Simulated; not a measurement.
# Quasiparticle gap of In2S3 (alpha (ferroelectric) quintuple layer), part 2 of 2

Wanted: the fundamental gap of In2S3 (alpha (ferroelectric) quintuple layer) with a many-body correction, and what it costs.

PBE, then G0W0 on it, plane waves, PAW. Known limits of the many-body steps: not at the basis limit; coarse mesh for a sheet; no spin-orbit coupling.

So far. Step 3 (Bands along the symmetry lines): The gap is indirect, with the least direct gap 0.08 eV higher.

### 4. G0W0 on the 6×6×1 mesh

Now the one-shot GW correction: screening in the RPA, then the self-energy of the levels asked for. This step takes PAW set soft_1 files.

This step: G0W0 on PBE, plane waves, PAW; PAW set soft_1.

Contents of input.yaml:

```yaml
crystal:
  lattice:
    - [3.9282506476, 0.0, 0.0]
    - [-1.9641253238, 3.4019648532, 0.0]
    - [0.0, 0.0, 36.0]
  atoms:
    - { symbol: S, position: [0.0, 0.0, 0.5887196064] }
    - { symbol: In, position: [0.3333333333, 0.6666666667, 0.556910263] }
    - { symbol: S, position: [0.3333333333, 0.6666666667, 0.4899524445] }
    - { symbol: In, position: [0.6666666667, 0.3333333333, 0.4447560755] }
    - { symbol: S, position: [0.0, 0.0, 0.4112803936] }
  periodic: [true, true, false]
kpoints:
  mp_grid: { grid: [6, 6, 1] }
hamiltonian:
  xc: pbe
  pseudopotentials: { kind: paw, paw: { folder: soft_1 } }
scf:
  occupations: { method: fixed }
  convergence: { dr2_threshold: 1.0e-10 }
gw:
  n_empty_bands: 572
  ecut_chi: 65.0
  qp_bands: [v2, c2]
  qp_kpoints: band_edges
  screening: { model: contour_deformation }
```

On the command line:

```
dft run input.yaml --threads 4 --pin off --max-ram 17510MiB --backend cpu --events-out ev --progress --plain --runs-dir out
```

Numbers of over 12 decimals in the logs are rounded to 6 here.

Log:

```text
[...]
Crystal: 5 atoms, lattice volume = 481.096 Å³
Basis set: ecut = 420 eV, 9529 PW (Γ)
Bands: 27, of which v1, the nominal top of the filled ones, is band 22 counted from 1 (21 counted from 0)
Symmetry: 6 space group operations
[...]
k-points: 7 of 36 (time reversal used)
[...]
SCF iter   1: F=—  HF=-13906.014745 eV  |F-HF|=—  |Δ(HF+E_count)|=         —  Δρ=2.11e-2  dr2=4.84e0  ethr=3.10e-3  ⟨swp⟩=7.7  Hψ=1057  notcnv=0  defer=21
[...]
SCF iter  15: F=-13904.711722 eV  HF=-13904.711722 eV  |F-HF|=5.64e-11  |Δ(HF+E_count)|=  4.00e-11  Δρ=3.85e-8  dr2=1.03e-11  ethr=1.00e-12  ⟨swp⟩=19.1  Hψ=1390  notcnv=0
SCF 1 converged in 15 iterations: F = -13904.711722 eV  dr2 = 1.03e-11
[...]
G₀W₀ screening: q 1/7
[... further progress lines ...]
SCF converged after 15 iterations
Free energy (F): -13904.711722 eV
[...]
Internal energy: -13904.711722 eV  (E = F + TS)
E sigma→0 (E₀):  -13904.711722 eV
Fermi energy:    -6.335184 eV
[...]
--- Band table (eV; the first three rows and the last of 7) ---
  k-point 0: bands = [... 18 lower, -6.7156, -6.7156, -6.4113, -6.4113, -5.1723, -3.7083, -2.0897 (-2.0896°), -1.1169, ... 1 higher]
  k-point 1: bands = [... 18 lower, -7.2441, -7.1597, -6.7776, -6.3352, -4.3412, -3.0723, -2.0051 (-2.0051°), -1.2300, ... 1 higher]
  k-point 2: bands = [... 18 lower, -7.8750, -7.7441, -6.8056, -6.4054, -4.0615, -3.4856, -2.6833, -0.9164, ... 1 higher]
  k-point 6: bands = [... 18 lower, -8.3571, -8.2989, -7.6707, -6.4844, -3.4062, -3.2730, -1.8681, -0.9530, ... 1 higher]
  ° read free of the cell's end (the report's vacuum.weakly_bound_levels)
--- G₀W₀: contour deformation, 6 samples at zero and on the imaginary axis and 2 off it, 36 q-points, 572 empty bands' worth ---
  eigenvalues of the whole cell's RPA ε∞ on this k-mesh (on a slab, of 1 + 4πα/V) = 1.2104, 2.5155, 2.5155; static W/v taken at q = 0 is 0.563098
  gw.qp_kpoints: band_edges: 7 of 7 stored k-points solved, in 1 pass; an edge of the gap read off the rows below is read off those points alone
    ik  band        ε_KS         Σx   Σc(E_QP)       V_xc       Z   E_QP_lin       E_QP  E_QP is
     0    21     -6.4113   -18.6030     2.1113   -15.9677  0.7270    -6.9437    -6.9352  root
     0    22     -6.4113   -18.6030     2.1113   -15.9677  0.7270    -6.9437    -6.9352  root
     0    23     -5.1723   -10.1044    -2.8212   -13.5577  0.7713    -4.5321    -4.5403  root
     0    24     -3.7083   -10.0099    -3.3053   -14.0121  0.7728    -3.0001    -3.0115  root
     1    21     -6.7776   -17.5936     2.3698   -14.6393  0.7131    -7.3766    -7.3621  root
     1    22     -6.3352   -18.4417     2.1239   -15.7881  0.7299    -6.8732    -6.8649  root
     1    23     -4.3412   -10.5812    -3.1370   -14.4756  0.7618    -3.5691    -3.5838  root
     1    24     -3.0723   -10.4046    -3.5018   -14.6815  0.7584    -2.2780    -2.2971  root
     2    21     -6.8056   -17.5083     2.4251   -14.4957  0.7052    -7.4097    -7.3932  root
     2    22     -6.4054   -18.3870     2.1711   -15.6649  0.7296    -6.9657    -6.9565  root
     2    23     -4.0615    -9.6828    -3.3667   -13.8138  0.7677    -3.2813    -3.2972  root
     2    24     -3.4856    -9.5248    -3.4448   -13.6980  0.7650    -2.7422    -2.7572  root
     3    21     -6.7876   -17.4596     2.4397   -14.4294  0.7035    -7.3950    -7.3781  root
     3    22     -6.4607   -18.3794     2.1981   -15.6192  0.7291    -7.0326    -7.0227  root
     3    23     -4.2466    -9.3513    -3.2848   -13.3485  0.7723    -3.5215    -3.5341  root
     3    24     -3.7977    -9.6236    -3.3366   -13.6930  0.7691    -3.0510    -3.0648  root
     4    21     -6.9309   -17.8810     2.1878   -15.1301  0.7212    -7.5072    -7.4939  root
     4    22     -6.6219   -17.6762     2.3549   -14.7274  0.7163    -7.2295    -7.2158  root
     4    23     -3.7058   -10.9072    -3.4609   -15.2336  0.7531    -2.8166    -2.8404  root
     4    24     -3.0153    -9.9020    -3.5527   -14.2144  0.7556    -2.2363    -2.2556  root
     5    21     -7.1860   -17.7074     2.2762   -14.8441  0.7149    -7.7866    -7.7731  root
     5    22     -6.5420   -17.7078     2.3771   -14.7384  0.7139    -7.1481    -7.1343  root
     5    23     -3.6196   -10.3027    -3.4599   -14.5916  0.7599    -2.7699    -2.7906  root
     5    24     -3.3840    -9.5877    -3.4223   -13.7509  0.7620    -2.6269    -2.6431  root
     6    21     -7.6707   -17.7191     2.2527   -14.8832  0.7162    -8.2711    -8.2539  root
     6    22     -6.4844   -17.7124     2.4108   -14.7096  0.7119    -7.0904    -7.0765  root
     6    23     -3.4062    -8.8247    -3.3722   -12.8574  0.7678    -2.7339    -2.7457  root
     6    24     -3.2730   -10.5102    -3.6856   -15.1074  0.7536    -2.3319    -2.3614  root
```

Elapsed: 8.3 min, on 4 threads of Arm Neoverse V2, shared host; peak memory 7.2 GiB.

Numbers from this step:

```yaml
bands_summed: 594
plane_waves_in_the_screening_matrix: 605
q_points_in_the_mesh: 36
g0w0_gap_on_the_mesh: 2.325 eV
k_of_the_valence_top: 0, 0.1667, 0
k_of_the_conduction_bottom: 0, 0, 0
starting_gap_on_the_mesh: 1.163 eV
z_at_the_valence_top: 0.7299
z_at_the_conduction_bottom: 0.7713
least_direct_g0w0_gap_on_the_computed_points: 2.395 eV
```

The gap on the mesh goes from 1.16 eV to 2.32 eV, a correction of +1.16 eV. Between the two edge states, bare exchange in place of the xc potential would open the gap by 6.11 eV, and correlation takes back 4.95 eV.

Limits: finite bands, cutoff and mesh; coarse mesh for a sheet; no spin-orbit coupling. v1 is the top filled band, c1 the lowest empty one. Levels before and after the correction, in eV, zero at the valence-band top of each column:

```tsv
	conduction bottom	valence top
Kohn-Sham	1.16	0.00
G0W0	2.32	0.00
```

```tsv
	level	occupation	energy (eV)
Kohn-Sham	Γ v2-v1	2	-0.076
Kohn-Sham	Γ c1	0	1.163
Kohn-Sham	Γ c2	0	2.627
Kohn-Sham	(0 0.167 0) v2	2	-0.442
Kohn-Sham	(0 0.167 0) v1	2	0.000
Kohn-Sham	(0 0.167 0) c1	0	1.994
Kohn-Sham	(0 0.167 0) c2	0	3.263
G0W0	Γ v2-v1	2	-0.070
G0W0	Γ c1	0	2.325
G0W0	Γ c2	0	3.853
G0W0	(0 0.167 0) v2	2	-0.497
G0W0	(0 0.167 0) v1	2	0.000
G0W0	(0 0.167 0) c1	0	3.281
G0W0	(0 0.167 0) c2	0	4.568
```

How the two edges are built up, in eV (the quasiparticle level is the starting level plus Σx plus Σc less Vxc):

```tsv
run	edge	start	Σx	Σc	Vxc	Z	QP
G0W0	valence top	-6.34	-18.44	2.12	-15.79	0.73	-6.86
G0W0	conduction bottom	-5.17	-10.10	-2.82	-13.56	0.77	-4.54
```

### 5. What spin-orbit coupling does to the gap

The many-body steps leave out spin-orbit coupling, so its effect is taken from a two-component run, with twice the bands.

This step: DFT, PBE with spin-orbit coupling, plane waves, PAW; PAW set soft_1.

Contents of input.yaml:

```yaml
crystal:
  lattice:
    - [3.9282506476, 0.0, 0.0]
    - [-1.9641253238, 3.4019648532, 0.0]
    - [0.0, 0.0, 36.0]
  atoms:
    - { symbol: S, position: [0.0, 0.0, 0.5887196064] }
    - { symbol: In, position: [0.3333333333, 0.6666666667, 0.556910263] }
    - { symbol: S, position: [0.3333333333, 0.6666666667, 0.4899524445] }
    - { symbol: In, position: [0.6666666667, 0.3333333333, 0.4447560755] }
    - { symbol: S, position: [0.0, 0.0, 0.4112803936] }
  periodic: [true, true, false]
kpoints:
  mp_grid: { grid: [6, 6, 1] }
  band_path:
    path:
      - [0, 0, 0]
      - [0.5, 0, 0]
      - [0.3333333333333, 0.3333333333333, 0]
      - [0, 0, 0]
    npoints: 10
hamiltonian:
  xc: pbe
  pseudopotentials: { kind: paw_fr, paw: { folder: soft_1 } }
scf:
  occupations: { method: fermi_dirac, width: 0.02 }
  n_extra_bands: 10
magnetization:
  noncollinear: true
  spin_orbit: true
output:
  eigenvalues: true
  forces: true
  stress: true
  write_density: true
  write_potential: true
  elf: true
  volumetric_format: npy
```

Log:

```text
[...]
non-collinear run that drives no moment, with spin-orbit: no starting moment large enough to seed its density (crystal.atoms[].spin), no starting occupations that ask for one, no magnetisation constraint and no magnetic field, so the semilocal B_xc is pinned to zero
Crystal: 5 atoms, lattice volume = 481.096 Å³
Basis set: ecut = 420 eV, 9529 PW (Γ), exchange–correlation on 54×54×486 points (8 copies of the dense FFT grid, shifted against one another)
Bands: 54, of which v1, the nominal top of the filled ones, is band 44 counted from 1 (43 counted from 0)
Symmetry: 6 space group operations + 6 with time reversal
[...]
k-points: 7 of 36 (time reversal used)
Projection manifold: j_resolved (fully-relativistic pseudo-atomic orbitals)
[...]
SCF iter   1: F=—  HF=-13909.850426 eV  |F-HF|=—  |Δ(HF+E_count)|=         —  Δρ=2.12e-2  dr2=4.82e0  dr2_m=0.00e0 (ungated)  ethr=3.10e-3  |M|=0.00e0 ∫|m|=0.00e0 μB  |m|>n=0.0e0 m-floor=0.0e0 τ_xc=0.0e0  β_m=0.30  ⟨swp⟩=15.6  Hψ=2953  notcnv=0
[...]
spin=Noncollinear: Resta preconditioning applied to the charge; magnetization (m_x, m_y, m_z) channels mix plain (no charge-response kernel on spin).
SCF iter   2: F=—  HF=-13908.763759 eV  |F-HF|=—  |Δ(HF+E_count)|=    1.09e0  Δρ=1.19e-2  dr2=1.01e0  dr2_m=0.00e0 (ungated)  ethr=3.10e-3  |M|=0.00e0 ∫|m|=0.00e0 μB  |m|>n=0.0e0 m-floor=0.0e0 τ_xc=0.0e0  β_m=0.37  ⟨swp⟩=4.7  Hψ=874  notcnv=0  defer=30
[...]
SCF iter  10: F=-13908.560569 eV  HF=-13908.560569 eV  |F-HF|=2.63e-9  |Δ(HF+E_count)|=   2.16e-7  Δρ=2.54e-6  dr2=5.33e-8  dr2_m=0.00e0 (ungated)  ethr=2.27e-10  |M|=0.00e0 ∫|m|=0.00e0 μB  |m|>n=0.0e0 m-floor=0.0e0 τ_xc=0.0e0  ⟨swp⟩=31.3  Hψ=5176  notcnv=0
SCF 1 converged in 10 iterations: F = -13908.560569 eV  dr2 = 5.33e-8
[...]
SCF converged after 10 iterations
Magnetization: |M| = 0.0000 μB,  M = (+0.0000, +0.0000, +0.0000) μB
Absolute magnetization: 0.0000 μB (∫|m|)
  site 0: m = (+0.0000, +0.0000, +0.0000) μB, |m| = 0.0000 μB  (R = 1.05 Å)
  site 1: m = (+0.0000, +0.0000, +0.0000) μB, |m| = 0.0000 μB  (R = 0.99 Å)
  site 2: m = (+0.0000, +0.0000, +0.0000) μB, |m| = 0.0000 μB  (R = 0.99 Å)
  site 3: m = (+0.0000, +0.0000, +0.0000) μB, |m| = 0.0000 μB  (R = 1.06 Å)
  site 4: m = (+0.0000, +0.0000, +0.0000) μB, |m| = 0.0000 μB  (R = 1.06 Å)
Free energy (F): -13908.560569 eV
[...]
Internal energy: -13908.560569 eV  (E = F + TS)
E sigma→0 (E₀):  -13908.560569 eV
Fermi energy:    -5.733211 eV
[...]
--- Forces (eV/Å), atoms counted from 1 ---
  atom   1  S     -0.00000000     0.00000000    -0.00564971
  atom   2  In     0.00000000    -0.00000000     0.00130670
  atom   3  S     -0.00000000     0.00000000    -0.00073044
  atom   4  In     0.00000000     0.00000000    -0.00245257
  atom   5  S      0.00000000    -0.00000000     0.00757920
  max |Σ_I F_I| component: 5.32e-5 eV/Å
--- 2D stress c σ (N/m, compression-positive) ---
       -0.011537      -0.000000       0.000000
       -0.000000      -0.011537       0.000000
        0.000000       0.000000       0.000000
  P = ½ c Tr σ = -0.0115 N/m
--- Band table (eV; the first three rows and the last of 7) ---
  k-point 0: bands = [... 40 lower, -6.4366, -6.4366, -6.3831, -6.3831, -5.1704, -5.1704, -3.7084, -3.7084, ... 6 higher]
  k-point 1: bands = [... 40 lower, -6.7882, -6.7619, -6.3336, -6.3320, -4.3401, -4.3374, -3.0901, -3.0558, ... 6 higher]
  k-point 2: bands = [... 40 lower, -6.8111, -6.7995, -6.4036, -6.4026, -4.0660, -4.0544, -3.4900, -3.4773, ... 6 higher]
  k-point 6: bands = [... 40 lower, -7.6706, -7.6679, -6.4883, -6.4789, -3.4279, -3.3861, -3.2782, -3.2586, ... 6 higher]
  ° read free of the cell's end (the report's vacuum.weakly_bound_levels)
```

Run time: 52 s. Hardware: 4 threads; peak memory 2.1 GiB; 3.4 min of CPU time.

This step gave:

| Quantity | Value |
| --- | --- |
| filled bands | 44 |
| gap | 1.162 eV |
| valence top at | k = (0.000, 0.167, 0.000) |
| conduction bottom at | Γ |
| least direct gap | 1.213 eV |
| cell height | 36 Å |
| thickness between outer atoms | 6.388 Å |
| ionisation potential (top face) | 5.625 eV |
| electron affinity (top face) | 4.463 eV |

The gap is that of PBE.

With spin-orbit coupling the PBE gap goes from 1.163 eV to 1.162 eV, a change of −0.001 eV, read at the same corners and edge points and on the mesh. Added to the G0W0 gap, 2.325 eV, it gives 2.323 eV.

### 6. Results

| Item | Value |
| --- | --- |
| PBE gap | 1.16 eV, indirect |
| G0W0 gap on the mesh | 2.32 eV, from k = (0.000, 0.167, 0.000) to k = Γ |
| with the spin-orbit change | 2.32 eV |
| GW settings | 6×6×1 mesh, 572 empty bands, screening to 65 eV, PAW set soft_1 files |
| known limits | not at the basis limit; coarse mesh for a sheet |

What this shows: The correction moves the gap on the mesh from 1.16 eV to 2.32 eV (+1.16 eV): the valence edge shifts by −0.53 eV and the conduction edge by +0.63 eV on the run's own scale; in a sheet such absolute shifts are far from their band limit. Z is 0.73 and 0.77 at the edges, as usual for well-defined quasiparticles. The GW step took 8.3 min, about 71 times the 7 s of the PBE step. Bands and cutoff are finite, so the gap is not at the basis limit. The miss can reach some tenths of an eV and take either sign; the mesh is an error of its own. The mesh in the plane is coarse for a sheet; gap and any exciton binding can still move on denser ones.

[Paths, hosts, dates, memory and timing lines, banners, echoed tables and standing remarks are left out of the program output.]

[Logs are printed without paths, hosts, clocks, repeated set-up lines and the standing remarks that a program may print on its own settings, such as how far it seeks lower states.]

[Runs of the session that timed out or met a known fault of the program may be left out.]

[Cells called generated may have been cut or substituted from an entry of the Crystallography Open Database or the Materials Project.]

[Hosts, paths, dates, database ids (printed as entryN), source tags and the programs' standing remarks are cut or masked in the printed files.]
